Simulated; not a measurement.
# InBiTe3: complex band structure

Wanted: the relaxed cell of InBiTe3, its band edges and its decay constants. It is built by putting In for Y in the YBiTe3 structure of space group R3m, with the volume rescaled by atomic radii. The parent structure comes from the Materials Project.

Method: PBE DFT, plane waves, PAW files, in the first sound run; inputs show where later runs differ.

The structure was built from a prototype and need not be the compound's stable phase.

### Step 1. Set-up

The structure is trigonal, space group R3m (No. 160). Conventional cell: a = 4.226 Å, b = 4.226 Å, c = 30.309 Å, α = 90.00°, β = 90.00°, γ = 120.00°. Nearest to In lie 6 Te at 2.90 to 3.07 Å. Nearest to Bi lie 6 Te at 2.93 to 3.23 Å. Nearest to Te lie 3 In at 3.07 Å and 3 Bi at 3.23 Å. Te has 3 Bi at 2.93 Å nearest. Nearest to Te lie 3 In at 2.90 Å. It derives from YBiTe3. In for Y in the YBiTe3 structure of space group R3m. Farther neighbours and most contacts between anions are not listed.

### Step 2. Cell and atoms at rest

The substituted atoms don't fit the parent's cell, so cell and atoms relax together. A small smearing keeps the run stable in case the gap closes on the way.

Input file input.yaml:

```yaml
crystal:
  lattice:
    - [2.1128680069, 1.2198649126, 10.1030526018]
    - [-2.1128680069, 1.2198649126, 10.1030526018]
    - [0.0, -2.4397298251, 10.1030526018]
  atoms:
    - { symbol: In, position: [0.398482, 0.398482, 0.398482] }
    - { symbol: Bi, position: [0.600725, 0.600725, 0.600725] }
    - { symbol: Te, position: [0.00369, 0.00369, 0.00369] }
    - { symbol: Te, position: [0.21362, 0.21362, 0.21362] }
    - { symbol: Te, position: [0.783484, 0.783484, 0.783484] }
kpoints:
  mp_grid: { grid: [6, 6, 6] }
scf:
  occupations: { method: gaussian, width: 0.03 }
hamiltonian:
  xc: pbe
output:
  forces: true
  stress: true
relax:
  f_tol: 0.02
  max_steps: 60
  cell: {}
```

Started as:

```bash
dft run input.yaml --threads 2 --pin off --max-ram 4096MiB --backend cpu --events-out ev --progress --plain --runs-dir out
```

Numbers of over 12 decimals in the logs are rounded to 6 here.

What it wrote:

```text
basis.fft_grid_basis auto: the FFT boxes are laid along the combinations [[1, 0, -1], [0, 1, -1], [0, 0, 1]] of the cell's own vectors, 4.226, 4.226 and 10.393 Å long. The dense box has 30×30×72 points. Along the cell's own vectors, as sized, it would have 72×72×72, 5.76 times as many. Of the 6 symmetry operations that the crystal satisfies within crystal.symmetry.tolerance (time reversal apart; of a slab, those that [...]
Engine: dft, aarch64-unknown-linux-gnu
Pseudopotentials: kind: paw
Pseudopotential: In, paw, valence charge 13, recommended cutoff 420 eV (normal), In.paw
Pseudopotential: Bi, paw, valence charge 15, recommended cutoff 420 eV (normal), Bi.paw
Pseudopotential: Te, paw, valence charge 16, recommended cutoff 420 eV (normal), Te.paw
Functional definition: PBE
  parameter kappa = 0.804
  parameter beta = 0.066725
  exchange = pbe_x(kappa = kappa, mu = beta*pi^2/3)
  correlation = pbe_c(beta = beta)
Crystal: 5 atoms, lattice volume = 156.238 Å³
Basis set: ecut = 420 eV, 3045 PW (Γ), FFT grids on a1−a3, a2−a3, a3, exchange–correlation on 60×60×144 points (8 copies of the dense FFT grid, shifted against one another)
Bands: 46, of which v1, the nominal top of the filled ones, is band 38 counted from 1 (37 counted from 0)
Symmetry: 6 space group operations
Space group: R3m (ITA 160), of the structure as read, at distance tolerance 5.4e-5 Å
k-points: 32 of 216 (time reversal used)
Non-local potential: In, projectors of the file, l = 0: 2, l = 1: 2, l = 2: 2, l = 3: 2
Non-local potential: Bi, projectors of the file, l = 0: 2, l = 1: 2, l = 2: 2, l = 3: 2
Non-local potential: Te, projectors of the file, l = 0: 2, l = 1: 2, l = 2: 2, l = 3: 2
PAW form: soft (Blöchl's): semilocal exchange-correlation on the pseudo side does not see the compensation charge
PAW one-centre angular grid: In, 590 points (default); XC on 64 Gauss nodes
PAW one-centre angular grid: Bi, 590 points (default); XC on 64 Gauss nodes
PAW one-centre angular grid: Te, 590 points (default); XC on 64 Gauss nodes
Initial density: superposition of atomic densities (neutral atoms: chi_scale 0, normalization atom), corrected by the library's trained network
Initial wavefunctions: pseudopotential atomic-orbital guess
Functional: x = pbe(κ = 0.804, μ = 0.219515), c = pbe(β = 0.066725)
SCF iter   1: F=—  HF=-38935.181472 eV  |F-HF|=—  |Δ(HF+E_count)|=         —  Δρ=1.56e-3  dr2=1.96e-2  ethr=1.77e-3  ⟨swp⟩=7.8  Hψ=6233  notcnv=0  defer=9
preconditioner: auto → Resta (q_TF=auto, 2.420 Å⁻¹)  ε∞=3.5  [insulator: Δε(μ)=0.397 eV  Ē_g=11.320 eV  σ=0.030 eV  W_gap=1.00  n_scr=42 (ndim 8)  ℏωp=17.8 eV  f_vac=0.016  D(μ)=0.00/eV (n_scr^D=0)  ε∞_Penn≈3.5]
SCF iter   2: F=—  HF=-38935.176100 eV  |F-HF|=—  |Δ(HF+E_count)|=   5.37e-3  Δρ=7.28e-4  dr2=1.71e-3  ethr=2.58e-5  ⟨swp⟩=2.8  Hψ=2823  notcnv=0  defer=110
SCF iter   3: F=—  HF=-38935.176053 eV  |F-HF|=—  |Δ(HF+E_count)|=   4.74e-5  Δρ=4.20e-4  dr2=3.47e-4  ethr=2.25e-6  ⟨swp⟩=2.2  Hψ=1689  notcnv=0  defer=110
SCF iter   4: F=—  HF=-38935.176165 eV  |F-HF|=—  |Δ(HF+E_count)|=   1.12e-4  Δρ=1.81e-4  dr2=1.47e-4  ethr=4.57e-7  ⟨swp⟩=2.7  Hψ=2386  notcnv=0  defer=110
SCF iter   5: F=—  HF=-38935.176164 eV  |F-HF|=—  |Δ(HF+E_count)|=   1.55e-6  Δρ=7.02e-5  dr2=7.63e-6  ethr=1.94e-7  ⟨swp⟩=2.0  Hψ=1569  notcnv=0  defer=110
SCF iter   6: F=—  HF=-38935.176161 eV  |F-HF|=—  |Δ(HF+E_count)|=   2.52e-6  Δρ=1.89e-5  dr2=1.21e-6  ethr=1.00e-8  ⟨swp⟩=2.0  Hψ=2578  notcnv=0  defer=110
SCF iter   7: F=—  HF=-38935.176161 eV  |F-HF|=—  |Δ(HF+E_count)|=   2.10e-7  Δρ=8.41e-6  dr2=1.24e-7  ethr=1.60e-9  ⟨swp⟩=3.0  Hψ=2578  notcnv=0  defer=110
SCF iter   8: F=-38935.176161 eV  HF=-38935.176161 eV  |F-HF|=5.84e-9  |Δ(HF+E_count)|=   1.34e-7  Δρ=2.00e-6  dr2=8.03e-9  ethr=1.32e-10  ⟨swp⟩=5.0  Hψ=4979  notcnv=0
SCF 1 converged in 8 iterations: F = -38935.176161 eV  dr2 = 8.03e-9
  greatest PAW one-centre occupation: 0.998 electrons in one spin orbital (limit 2), on the Te atom at site 3 (counted from 0), in its partial waves of l = 2
relax step   1: F+E_penalty+E_count = -38935.17616141 eV  Δ(F+E_penalty+E_count) = +0.000e0 eV  max|allowed force component| = 1.219e0 eV/Å  Δτ_max = 0.0000 Å  P = +5.106 GPa  Ω = 156.238 Å³  (8 SCF iters, dr2 threshold 1.00e-7 eV, accepted)
Crystal: 5 atoms, lattice volume = 176.353 Å³
Basis set: ecut = 420 eV, 3497 PW (Γ), FFT grids on a1−a3, a2−a3, a3, exchange–correlation on 60×60×144 points (8 copies of the dense FFT grid, shifted against one another)
Initial density: handed on by an earlier stage of this run
Initial wavefunctions: those handed on with the density
iter 1 solved again at ethr=7.24e-4 eV; its pass at ethr=3.10e-3 eV (dr2=5.50e-1 eV) is discarded
SCF iter   1: F=—  HF=-38935.414924 eV  |F-HF|=—  |Δ(HF+E_count)|=         —  Δρ=6.17e-3  dr2=5.59e-1  ethr=7.24e-4  ⟨swp⟩=1.4  Hψ=8179  notcnv=0
preconditioner: auto → Resta (q_TF=auto, 2.371 Å⁻¹)  ε∞=3.4  [insulator: Δε(μ)=0.401 eV  Ē_g=10.789 eV  σ=0.030 eV  W_gap=1.00  n_scr=42 (ndim 8)  ℏωp=16.8 eV  f_vac=0.042  D(μ)=0.00/eV (n_scr^D=0)  ε∞_Penn≈3.4]
SCF iter   2: F=—  HF=-38935.342602 eV  |F-HF|=—  |Δ(HF+E_count)|=   7.23e-2  Δρ=3.55e-3  dr2=7.64e-2  ethr=7.24e-4  ⟨swp⟩=3.5  Hψ=2120  notcnv=0
SCF iter   3: F=—  HF=-38935.334108 eV  |F-HF|=—  |Δ(HF+E_count)|=   8.49e-3  Δρ=1.94e-3  dr2=1.49e-2  ethr=1.01e-4  ⟨swp⟩=3.0  Hψ=1967  notcnv=0  defer=110
SCF iter   4: F=—  HF=-38935.332955 eV  |F-HF|=—  |Δ(HF+E_count)|=   1.15e-3  Δρ=9.73e-4  dr2=6.78e-3  ethr=1.95e-5  ⟨swp⟩=2.0  Hψ=1721  notcnv=0  defer=110
SCF iter   5: F=—  HF=-38935.332401 eV  |F-HF|=—  |Δ(HF+E_count)|=   5.53e-4  Δρ=2.90e-4  dr2=2.54e-4  ethr=8.92e-6  ⟨swp⟩=2.0  Hψ=1574  notcnv=0  defer=110
SCF iter   6: F=—  HF=-38935.332596 eV  |F-HF|=—  |Δ(HF+E_count)|=   1.95e-4  Δρ=1.01e-4  dr2=2.09e-5  ethr=3.35e-7  ⟨swp⟩=2.0  Hψ=1786  notcnv=0  defer=110
SCF iter   7: F=—  HF=-38935.332628 eV  |F-HF|=—  |Δ(HF+E_count)|=   3.20e-5  Δρ=2.29e-5  dr2=1.28e-6  ethr=2.76e-8  ⟨swp⟩=2.0  Hψ=2042  notcnv=0  defer=110
SCF iter   8: F=-38935.332631 eV  HF=-38935.332631 eV  |F-HF|=2.37e-7  |Δ(HF+E_count)|=   2.55e-6  Δρ=7.58e-6  dr2=1.56e-7  ethr=6.58e-10  ⟨swp⟩=5.0  Hψ=5593  notcnv=0
SCF 2 converged in 8 iterations: F = -38935.332631 eV  dr2 = 1.56e-7
  greatest PAW one-centre occupation: 0.998 electrons in one spin orbital (limit 2), on the Te atom at site 4 (counted from 0), in its partial waves of l = 2
relax step   2: F+E_penalty+E_count = -38935.33263074 eV  Δ(F+E_penalty+E_count) = -1.565e-1 eV  max|allowed force component| = 9.614e-1 eV/Å  Δτ_max = 0.1366 Å  P = -1.575 GPa  Ω = 176.353 Å³  energy of the carried Pulay correction = -3.792e-3 eV  (8 SCF iters, dr2 threshold 5.00e-7 eV, accepted)
Crystal: 5 atoms, lattice volume = 173.932 Å³
Basis set: ecut = 420 eV, 3395 PW (Γ), FFT grids on a1−a3, a2−a3, a3, exchange–correlation on 60×60×144 points (8 copies of the dense FFT grid, shifted against one another)
iter 1 solved again at ethr=6.99e-5 eV; its pass at ethr=3.10e-3 eV (dr2=5.31e-2 eV) is discarded
SCF iter   1: F=—  HF=-38935.450047 eV  |F-HF|=—  |Δ(HF+E_count)|=         —  Δρ=2.55e-3  dr2=5.29e-2  ethr=6.99e-5  ⟨swp⟩=2.7  Hψ=7230  notcnv=0
preconditioner: auto → Resta (q_TF=auto, 2.377 Å⁻¹)  ε∞=3.4  [insulator: Δε(μ)=0.464 eV  Ē_g=10.935 eV  σ=0.030 eV  W_gap=1.00  n_scr=42 (ndim 8)  ℏωp=16.9 eV  f_vac=0.029  D(μ)=0.00/eV (n_scr^D=0)  ε∞_Penn≈3.4]
SCF iter   2: F=—  HF=-38935.442421 eV  |F-HF|=—  |Δ(HF+E_count)|=   7.63e-3  Δρ=1.55e-3  dr2=9.84e-3  ethr=6.96e-5  ⟨swp⟩=3.1  Hψ=2105  notcnv=0
SCF iter   3: F=—  HF=-38935.441153 eV  |F-HF|=—  |Δ(HF+E_count)|=   1.27e-3  Δρ=8.41e-4  dr2=2.70e-3  ethr=1.30e-5  ⟨swp⟩=2.0  Hψ=1882  notcnv=0
SCF iter   4: F=—  HF=-38935.440829 eV  |F-HF|=—  |Δ(HF+E_count)|=   3.23e-4  Δρ=3.47e-4  dr2=7.46e-4  ethr=3.55e-6  ⟨swp⟩=2.0  Hψ=1702  notcnv=0
SCF iter   5: F=—  HF=-38935.440732 eV  |F-HF|=—  |Δ(HF+E_count)|=   9.71e-5  Δρ=1.11e-4  dr2=3.47e-5  ethr=9.81e-7  ⟨swp⟩=2.0  Hψ=1712  notcnv=0
SCF iter   6: F=—  HF=-38935.440726 eV  |F-HF|=—  |Δ(HF+E_count)|=   6.03e-6  Δρ=3.14e-5  dr2=2.69e-6  ethr=4.57e-8  ⟨swp⟩=2.0  Hψ=2105  notcnv=0
SCF iter   7: F=-38935.440729 eV  HF=-38935.440729 eV  |F-HF|=2.36e-7  |Δ(HF+E_count)|=   2.56e-6  Δρ=7.57e-6  dr2=1.36e-7  ethr=6.58e-10  ⟨swp⟩=5.1  Hψ=5687  notcnv=0
SCF 3 converged in 7 iterations: F = -38935.440729 eV  dr2 = 1.36e-7
relax step   3: F+E_penalty+E_count = -38935.44072905 eV  Δ(F+E_penalty+E_count) = -1.081e-1 eV  max|allowed force component| = 1.918e-1 eV/Å  Δτ_max = 0.0976 Å  P = -0.683 GPa  Ω = 173.932 Å³  energy of the carried Pulay correction = -3.368e-3 eV  (7 SCF iters, dr2 threshold 5.00e-7 eV, accepted)
[...]
relax step   4: F+E_penalty+E_count = -38935.44964651 eV  Δ(F+E_penalty+E_count) = -8.917e-3 eV  max|allowed force component| = 2.527e-2 eV/Å  Δτ_max = 0.0403 Å  P = +0.057 GPa  Ω = 172.121 Å³  energy of the carried Pulay correction = -3.046e-3 eV  (7 SCF iters, dr2 threshold 5.00e-7 eV, accepted)
[...]
relax step   5: F+E_penalty+E_count = -38935.45080145 eV  Δ(F+E_penalty+E_count) = -1.155e-3 eV  max|allowed force component| = 8.000e-3 eV/Å  Δτ_max = 0.0082 Å  P = +0.044 GPa  Ω = 172.477 Å³  energy of the carried Pulay correction = -3.109e-3 eV  (6 SCF iters, dr2 threshold 1.50e-7 eV, accepted)
[...]
relax step   6: F+E_penalty+E_count = -38935.45145899 eV  Δ(F+E_penalty+E_count) = -6.575e-4 eV  max|allowed force component| = 9.933e-3 eV/Å  Δτ_max = 0.0118 Å  P = +0.011 GPa  Ω = 173.114 Å³  energy of the carried Pulay correction = -3.223e-3 eV  (6 SCF iters, dr2 threshold 5.29e-8 eV, accepted)
[...]
relax step   7: F+E_penalty+E_count = -38935.45174138 eV  Δ(F+E_penalty+E_count) = -2.824e-4 eV  max|allowed force component| = 6.894e-3 eV/Å  Δτ_max = 0.0323 Å  P = -0.009 GPa  Ω = 174.466 Å³  energy of the carried Pulay correction = -3.462e-3 eV  (10 SCF iters, accepted)
Initial wavefunctions: pseudopotential atomic-orbital guess (no wavefunctions were taken with the density)
iter 1 solved again at ethr=2.75e-7 eV; its pass at ethr=3.10e-3 eV (dr2=2.09e-4 eV) is discarded
SCF iter   1: F=—  HF=-38935.447229 eV  |F-HF|=—  |Δ(HF+E_count)|=         —  Δρ=4.89e-4  dr2=1.46e-5  ethr=2.75e-7  ⟨swp⟩=3.8  Hψ=10173  notcnv=0
preconditioner: auto → Resta (q_TF=auto, 2.375 Å⁻¹)  ε∞=3.4  [insulator: Δε(μ)=0.498 eV  Ē_g=10.982 eV  σ=0.030 eV  W_gap=1.00  n_scr=42 (ndim 8)  ℏωp=16.9 eV  f_vac=0.041  D(μ)=0.00/eV (n_scr^D=0)  ε∞_Penn≈3.4]
SCF iter   2: F=—  HF=-38935.452779 eV  |F-HF|=—  |Δ(HF+E_count)|=   5.55e-3  Δρ=2.46e-4  dr2=3.53e-6  ethr=1.92e-8  ⟨swp⟩=2.8  Hψ=2749  notcnv=0
SCF iter   3: F=—  HF=-38935.454628 eV  |F-HF|=—  |Δ(HF+E_count)|=   1.85e-3  Δρ=4.34e-5  dr2=2.05e-6  ethr=4.64e-9  ⟨swp⟩=3.0  Hψ=2693  notcnv=0
SCF iter   4: F=—  HF=-38935.454674 eV  |F-HF|=—  |Δ(HF+E_count)|=   4.59e-5  Δρ=1.65e-5  dr2=1.24e-7  ethr=2.69e-9  ⟨swp⟩=1.9  Hψ=1573  notcnv=0
SCF iter   5: F=—  HF=-38935.454682 eV  |F-HF|=—  |Δ(HF+E_count)|=   7.69e-6  Δρ=2.48e-6  dr2=1.24e-8  ethr=1.63e-10  ⟨swp⟩=2.0  Hψ=1703  notcnv=0
SCF iter   6: F=—  HF=-38935.454682 eV  |F-HF|=—  |Δ(HF+E_count)|=   1.00e-7  Δρ=7.57e-7  dr2=2.57e-9  ethr=1.63e-11  ⟨swp⟩=2.0  Hψ=1741  notcnv=0
SCF iter   7: F=—  HF=-38935.454682 eV  |F-HF|=—  |Δ(HF+E_count)|=   4.75e-9  Δρ=2.34e-7  dr2=2.78e-10  ethr=3.39e-12  ⟨swp⟩=2.0  Hψ=1888  notcnv=0
SCF iter   8: F=-38935.454682 eV  HF=-38935.454682 eV  |F-HF|=1.82e-10  |Δ(HF+E_count)|=  1.53e-10  Δρ=1.02e-7  dr2=1.07e-11  ethr=1.00e-12  ⟨swp⟩=5.1  Hψ=5501  notcnv=0
SCF 8 converged in 8 iterations: F = -38935.454682 eV  dr2 = 1.07e-11
relax step   8: F+E_penalty+E_count = -38935.45468205 eV  Δ(F+E_penalty+E_count) = -2.941e-3 eV  max|allowed force component| = 6.966e-3 eV/Å  Δτ_max = 0.0000 Å  P = -0.019 GPa  Ω = 174.466 Å³  stress off target by 2.79e-2 GPa  SCF on the basis re-selected at this cell (its energy is not comparable with the rows above)  (8 SCF iters)
basis re-selected at this cell: Δ(F+E_penalty+E_count) = -2.941e-3 eV, ΔP = -0.010 GPa vs the last step (what re-selecting the basis moved, of the pressure what is left beyond the Pulay correction that the steps carried, after the strain that the cell walked since its last selection, with what the two solves' SCF thresholds leave and, on support functions, any second-order correction that the steps lacked; it is no m [...]
SCF converged after 8 iterations
Free energy (F): -38935.454682 eV
Harris-Foulkes:  -38935.454682 eV  (|F-HF|=1.82e-10)
Internal energy: -38935.454682 eV  (E = F + TS)
E sigma→0 (E₀):  -38935.454682 eV
Fermi energy:    7.872685 eV
--- Per-component energies (eV) ---
  E_band       = -991.577924
  E_kinetic    = 1083.238348
  E_local      = -7090.880179  (includes V_loc(G=0)·N_el)
  E_nonlocal   = -1.743981
  E_hartree    = 3651.328170
  E_xc         = -737.998441
  E_vxc        = -553.837143  (∫ρ·V_xc dr)
  E_paw        = -28805.893833  (= ΣΔE_a)
  E_vpaw       = -1731.010413  (= ΣTr[D̂ρ^β])
  E_aug_tail   = -0.000942  (compensation charges beyond the density's cutoff)
  E_ewald      = -7033.503826
  E_smearing   = -0.000000  (= −TS)
  E_closure    = -0.000000  (closes the sum)
  Σ components = -38935.454682   (vs F -38935.454682, Δ=0.00e0)
--- Forces (eV/Å), atoms counted from 1 ---
  atom   1  In     0.00000000     0.00000000     0.00582270
  atom   2  Bi    -0.00000000    -0.00000000    -0.00696571
  atom   3  Te    -0.00000000     0.00000000     0.00023244
  atom   4  Te     0.00000000     0.00000000     0.00294578
  atom   5  Te     0.00000000    -0.00000000    -0.00203499
  max |Σ_I F_I| component: 2.23e-7 eV/Å
--- Stress (GPa, compression-positive) ---
       -0.027948       0.000000       0.000000
        0.000000      -0.027948       0.000000
        0.000000       0.000000      -0.002355
  P = ⅓ Tr σ = -0.0194 GPa (-0.194 kbar)
--- Relaxed structure (7 steps of the walk, 7 accepted, 1 SCFs on fresh bases) ---
  F+E_penalty+E_count = -38935.45468205 eV   max|allowed force component| = 6.966e-3 eV/Å   (the final SCF, on the basis selected at the relaxed cell)
  cell:  # Å, volume = 174.4657 Å³
    - [2.193491, 1.266413, 10.467609]
    - [-2.193491, 1.266413, 10.467609]
    - [-3.1203439223366917e-17, -2.532826, 10.467609]
  atoms:
    - { symbol: In, position: [0.398631, 0.398631, 0.398631] }
    - { symbol: Bi, position: [0.603591, 0.603591, 0.603591] }
    - { symbol: Te, position: [0.0039353, 0.0039353, 0.0039353] }
    - { symbol: Te, position: [0.214892, 0.214892, 0.214892] }
    - { symbol: Te, position: [0.778952, 0.778952, 0.778952] }
```

Elapsed: 71 s, on 2 threads of Arm Neoverse V2, shared host; peak memory 0.53 GiB.

The steps of the relaxation:

| step | energy less that of the first step (eV) | largest force component (eV/Å) | pressure (GPa) | volume (Å³) |
| --- | --- | --- | --- | --- |
| 1 | 0.0000 | 1.2185 | 5.11 | 156.24 |
| 2 | -0.1565 | 0.9614 | -1.57 | 176.35 |
| 3 | -0.2646 | 0.1918 | -0.68 | 173.93 |
| 4 | -0.2735 | 0.0253 | 0.06 | 172.12 |
| 5 | -0.2746 | 0.0080 | 0.04 | 172.48 |
| 6 | -0.2753 | 0.0099 | 0.01 | 173.11 |
| 7 | -0.2756 | 0.0069 | -0.01 | 174.47 |
| 8* | -0.2785 | 0.0070 | -0.02 | 174.47 |

Relaxation steps marked * repeat the geometry before them on a plane-wave basis chosen anew for their cell, so energy and pressure can jump there.

Forces are held to the 6 operations that the run works with; a distortion that breaks them can't arise in this run.

| conventional cell, symmetrised | before | after | change |
| --- | --- | --- | --- |
| a (Å) | 4.226 | 4.387 | +3.8 % |
| b (Å) | 4.226 | 4.387 | +3.8 % |
| c (Å) | 30.309 | 31.403 | +3.6 % |
| volume (Å³/atom) | 31.25 | 34.89 | +11.7 % |

The atoms that moved most (Å, as changes of fractional coordinates times the final cell):

| atom | dx | dy | dz | length |
| --- | --- | --- | --- | --- |
| Te5 | 0.000 | 0.000 | -0.142 | 0.142 |
| Bi2 | 0.000 | 0.000 | 0.090 | 0.090 |
| Te4 | 0.000 | 0.000 | 0.040 | 0.040 |
| Te3 | 0.000 | 0.000 | 0.008 | 0.008 |

Numbers from this step:

| Quantity | Value |
| --- | --- |
| free energy | -38935.4547 eV |
| Fermi energy | 7.873 eV |
| pressure | -0.01942 GPa |

The largest force component on a free atom ends at 0.0070 eV/Å.

(Part 1 of 3 ends here.)

[Logs are printed without paths, hosts, clocks, repeated set-up lines and the standing remarks that a program may print on its own settings, such as how far it seeks lower states.]

[Hosts, paths, dates, database ids (printed as entryN), source tags and the programs' standing remarks are cut or masked in the printed files.]
